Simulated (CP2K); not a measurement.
# Near-edge X-ray absorption of 3-fluoropyridine by TDDFT, part 3 of 3

Wanted: line positions and strengths at the C K edge of 3-fluoropyridine.

CP2K 2026.2; core excitations of 3-fluoropyridine by linear-response TDDFT with core-valence separation.

So far. Step 2 (Geometry): The optimisation converged. Bond lengths (Å): F1–C2 1.367, C2–C3 1.389, C2–C7 1.395, C3–C4 1.397, C4–C5 1.398, C5–N6 1.345, N6–C7 1.344, C–H 1.089 to 1.092. Step 4 (GW2X correction, C K edge): Against PBEh(45%) in aug-cc-pVDZ, the leading lines move by +5.81 eV (C2, to 289.40), +5.85 eV (C3, to 287.18), +5.79 eV (C4, to 287.22), +5.79 eV (C5, to 287.62) and +5.77 eV (C7, to 287.55).

## 6. Another basis, C K edge

Level of this step: core excitations by linear-response TDDFT with core-valence separation, all-electron GAPW, PBEh(45%) (CP2K).

Changed: basis from aug-cc-pVDZ to aug-pc-1.

run.inp

```
&GLOBAL
  PROJECT mol
  RUN_TYPE ENERGY
  PRINT_LEVEL LOW
  PREFERRED_DIAG_LIBRARY SCALAPACK
&END GLOBAL
&FORCE_EVAL
  &DFT
    BASIS_SET_FILE_NAME EMSL_BASIS_SETS
    POTENTIAL_FILE_NAME POTENTIAL
    AUTO_BASIS RI_XAS MEDIUM
    CHARGE 0
    &MGRID
      CUTOFF 300
      REL_CUTOFF 50
      NGRIDS 5
    &END MGRID
    &QS
      METHOD GAPW
    &END QS
    &POISSON
      PERIODIC NONE
      PSOLVER WAVELET
    &END POISSON
    &SCF
      SCF_GUESS ATOMIC
      EPS_SCF 1.0E-07
      MAX_SCF 60
    &END SCF
    &XC
      &XC_FUNCTIONAL
        &HYB_GGA_XC_PBEH
          _BETA 0.45
        &END HYB_GGA_XC_PBEH
      &END XC_FUNCTIONAL
      &HF
        FRACTION 0.45
        &MEMORY
          MAX_MEMORY 4800
        &END MEMORY
      &END HF
    &END XC
    &XAS_TDP
      &DONOR_STATES
        DEFINE_EXCITED BY_INDEX
        ATOM_LIST 2 3 4 5 7
        STATE_TYPES 1s 1s 1s 1s 1s
        N_SEARCH 7
        LOCALIZE
      &END DONOR_STATES
      TAMM_DANCOFF T
      N_EXCITED 30
      GRID C 150 200
      &KERNEL
        RI_REGION 3
        &XC_FUNCTIONAL
          &HYB_GGA_XC_PBEH
            _BETA 0.45
          &END HYB_GGA_XC_PBEH
        &END XC_FUNCTIONAL
        &EXACT_EXCHANGE
          FRACTION 0.45
        &END EXACT_EXCHANGE
      &END KERNEL
    &END XAS_TDP
    &LOCALIZE
    &END LOCALIZE
  &END DFT
  &SUBSYS
    &CELL
      ABC 14 14 14
      PERIODIC NONE
    &END CELL
    &TOPOLOGY
      &CENTER_COORDINATES
      &END CENTER_COORDINATES
    &END TOPOLOGY
    &COORD
      F     2.587898    0.271562    0.021175
      C     1.238480    0.056083    0.006870
      C     0.366958    1.137463    0.039668
      C    -0.998890    0.845014    0.025906
      C    -1.406153   -0.491554   -0.025957
      N    -0.553553   -1.531344   -0.061398
      C     0.761443   -1.253571   -0.040865
      H     0.747628    2.157207    0.075082
      H    -1.737747    1.645324    0.055994
      H    -2.468101   -0.744932   -0.037260
      H     1.462037   -2.091251   -0.059216
    &END COORD
    &KIND F
      BASIS_SET aug-pc-1
      POTENTIAL ALL
    &END KIND
    &KIND C
      BASIS_SET aug-pc-1
      POTENTIAL ALL
    &END KIND
    &KIND N
      BASIS_SET aug-pc-1
      POTENTIAL ALL
    &END KIND
    &KIND H
      BASIS_SET aug-pc-1
      POTENTIAL ALL
    &END KIND
  &END SUBSYS
&END FORCE_EVAL
```

Started as:

```
$ OMP_NUM_THREADS=2 cp2k.psmp -i run.inp -o run.out
```

Numbers of over 12 decimals in the logs are rounded to 6 here.

The program printed:

```text
 [... SCF ...]
 Total energy:                                              -347.094052
 [...]
  # Start of calculations for donor state of type 1s for atom   4 of kind C
    The following localized MO(s) have been associated with the donor state(s)
    based on the overlap with the components of a minimal STO basis:
                                             Spin   MO index     overlap(sum)
                                                1          7          0.98773
[...]
Mulliken population analysis retricted to the associated MO(s) yields:
                                                  Spin  MO index     charge
                                                     1         6      0.988
    Calculations done:
    First singlet XAS excitation energy (eV):                281.070757
  !===========================================================================!
  !     End of TDDFPT driven X-rays absorption spectroscopy calculations      !
  !===========================================================================!
 ENERGY| Total FORCE_EVAL ( QS ) energy [hartree]           -347.094052
```

Wall time 1.9 min (2 threads of Arm Neoverse V1, shared host); peak memory 2.4 GiB; 3.4 min of CPU time.

Against PBEh(45%) in aug-cc-pVDZ, the leading lines move by -0.29 eV (C2, to 283.30), -0.26 eV (C3, to 281.07), -0.27 eV (C4, to 281.16), -0.26 eV (C5, to 281.57) and -0.26 eV (C7, to 281.52); the strength of C2's goes from 0.0587 to 0.0617.

| atom | energy (eV) | states | strength, one atom |
| --- | --- | --- | --- |
| C2 (bonded to 2 C and F) | 283.30 | 1 | 0.0617 |
|  | 285.86 | 1 | 0.0499 |
|  | 288.88 | 1 | 0.0046 |
|  | 289.02 | 1 | 0.0018 |
| C3 (bonded to 2 C and H) | 281.07 | 1 | 0.0545 |
|  | 284.63 | 1 | 0.0129 |
|  | 285.59 | 1 | 0.0022 |
|  | 285.80 | 1 | 0.0029 |
| C4 (bonded to 2 C and H) | 281.16 | 1 | 0.0536 |
|  | 284.32 | 1 | 0.0124 |
|  | 285.54 | 1 | 0.0019 |
|  | 285.85 | 1 | 0.0042 |
| C5 (bonded to C, N and H) | 281.57 | 1 | 0.0579 |
|  | 285.03 | 1 | 0.0113 |
|  | 286.03 | 1 | 0.0033 |
|  | 286.47 | 1 | 0.0017 |
| C7 (bonded to C, N and H) | 281.52 | 1 | 0.0550 |
|  | 283.68 | 1 | 0.0020 |
|  | 285.39 | 1 | 0.0125 |
|  | 286.04 | 1 | 0.0059 |

## 7. Scalar relativity, C K edge

Changed: relativity from none to ZORA.

run.inp

```
&GLOBAL
  PROJECT mol
  RUN_TYPE ENERGY
  PRINT_LEVEL LOW
  PREFERRED_DIAG_LIBRARY SCALAPACK
&END GLOBAL
&FORCE_EVAL
  &DFT
    BASIS_SET_FILE_NAME EMSL_BASIS_SETS
    POTENTIAL_FILE_NAME POTENTIAL
    AUTO_BASIS RI_XAS MEDIUM
    CHARGE 0
    &MGRID
      CUTOFF 300
      REL_CUTOFF 50
      NGRIDS 5
    &END MGRID
    &QS
      METHOD GAPW
    &END QS
    &POISSON
      PERIODIC NONE
      PSOLVER WAVELET
    &END POISSON
    &SCF
      SCF_GUESS ATOMIC
      EPS_SCF 1.0E-07
      MAX_SCF 60
    &END SCF
    &RELATIVISTIC
      METHOD ZORA
      ZORA_TYPE MP
      TRANSFORMATION ATOM
    &END RELATIVISTIC
    &XC
      &XC_FUNCTIONAL
        &HYB_GGA_XC_PBEH
          _BETA 0.45
        &END HYB_GGA_XC_PBEH
      &END XC_FUNCTIONAL
      &HF
        FRACTION 0.45
        &MEMORY
          MAX_MEMORY 4800
        &END MEMORY
      &END HF
    &END XC
    &XAS_TDP
      &DONOR_STATES
        DEFINE_EXCITED BY_INDEX
        ATOM_LIST 2 3 4 5 7
        STATE_TYPES 1s 1s 1s 1s 1s
        N_SEARCH 7
        LOCALIZE
      &END DONOR_STATES
      TAMM_DANCOFF T
      N_EXCITED 30
      GRID C 150 200
      &KERNEL
        RI_REGION 3
        &XC_FUNCTIONAL
          &HYB_GGA_XC_PBEH
            _BETA 0.45
          &END HYB_GGA_XC_PBEH
        &END XC_FUNCTIONAL
        &EXACT_EXCHANGE
          FRACTION 0.45
        &END EXACT_EXCHANGE
      &END KERNEL
    &END XAS_TDP
    &LOCALIZE
    &END LOCALIZE
  &END DFT
  &SUBSYS
    &CELL
      ABC 14 14 14
      PERIODIC NONE
    &END CELL
    &TOPOLOGY
      &CENTER_COORDINATES
      &END CENTER_COORDINATES
    &END TOPOLOGY
    &COORD
      F     2.587898    0.271562    0.021175
      C     1.238480    0.056083    0.006870
      C     0.366958    1.137463    0.039668
      C    -0.998890    0.845014    0.025906
      C    -1.406153   -0.491554   -0.025957
      N    -0.553553   -1.531344   -0.061398
      C     0.761443   -1.253571   -0.040865
      H     0.747628    2.157207    0.075082
      H    -1.737747    1.645324    0.055994
      H    -2.468101   -0.744932   -0.037260
      H     1.462037   -2.091251   -0.059216
    &END COORD
    &KIND F
      BASIS_SET aug-cc-pVDZ
      POTENTIAL ALL
    &END KIND
    &KIND C
      BASIS_SET aug-cc-pVDZ
      POTENTIAL ALL
    &END KIND
    &KIND N
      BASIS_SET aug-cc-pVDZ
      POTENTIAL ALL
    &END KIND
    &KIND H
      BASIS_SET aug-cc-pVDZ
      POTENTIAL ALL
    &END KIND
  &END SUBSYS
&END FORCE_EVAL
```

The program printed:

```text
 [... SCF ...]
 Total energy:                                              -347.455884
 [...]
  # Start of calculations for donor state of type 1s for atom   4 of kind C
    The following localized MO(s) have been associated with the donor state(s)
    based on the overlap with the components of a minimal STO basis:
                                             Spin   MO index     overlap(sum)
                                                1          7          0.96594
[...]
Mulliken population analysis retricted to the associated MO(s) yields:
                                                  Spin  MO index     charge
                                                     1         6      0.967
    Calculations done:
    First singlet XAS excitation energy (eV):                281.561089
  !===========================================================================!
  !     End of TDDFPT driven X-rays absorption spectroscopy calculations      !
  !===========================================================================!
 ENERGY| Total FORCE_EVAL ( QS ) energy [hartree]           -347.455884
```

Elapsed: 1.9 min, on 2 threads; peak memory 2.4 GiB.

Against PBEh(45%) in aug-cc-pVDZ, the leading lines move by +0.27 eV (C2, to 283.86), +0.23 eV (C3, to 281.56), +0.21 eV (C4, to 281.64), +0.25 eV (C5, to 282.08) and +0.27 eV (C7, to 282.05).

## 8. The C K edge level by level

| level | exact exchange (%) | C2 (eV) | C3 (eV) | C4 (eV) | C5 (eV) | C7 (eV) |
| --- | --- | --- | --- | --- | --- | --- |
| PBE0 | 25 | 277.99 | 275.74 | 275.77 | 276.28 | 276.18 |
| PBEh(45%) | 45 | 283.59 | 281.33 | 281.43 | 281.83 | 281.78 |
| PBEh(45%) + GW2X | 45 | 289.40 | 287.18 | 287.22 | 287.62 | 287.55 |

Leading lines.

## 9. What came out

| Property | Result |
| --- | --- |
| C 1s ionisation energy, PBEh(45%) + GW2X | C2 294.67, C3 292.89, C4 292.60, C5 293.08 and C7 293.17 eV |
| C K edge, leading lines, PBEh(45%) + GW2X | C2 289.40 eV, C3 287.18 eV, C4 287.22 eV, C5 287.62 eV and C7 287.55 eV |

What this shows: ZORA raises the C K line by 0.27 eV in this basis. At the C K edge the leading line of C2 moves from 278.0 eV (PBE0) to 283.6 eV (PBEh(45%)); with GW2X it lies at 289.4 eV (PBEh(45%)). At PBEh(45%) + GW2X the leading lines run from C3 (bonded to 2 C and H) to C2 (bonded to 2 C and F) over 2.22 eV. Lines are vertical, at one geometry, with no vibrational structure. GW2X ionisation energies and lines can be off by 1 to 2 eV either way, and a good line position may hide errors that cancel. These values hold no scalar relativity, about 0.1 eV for C 1s. Rydberg lines, and the discretised continuum above threshold, depend on the basis and the box.

[Banner, clock and machine lines of the logs are left out without a mark of their own.]

[Logs are printed without paths, hosts, clocks, repeated set-up lines and the standing remarks that a program may print on its own settings, such as how far it seeks lower states.]

[Hosts, paths, dates, database ids (printed as entryN), source tags and the programs' standing remarks are cut or masked in the printed files.]
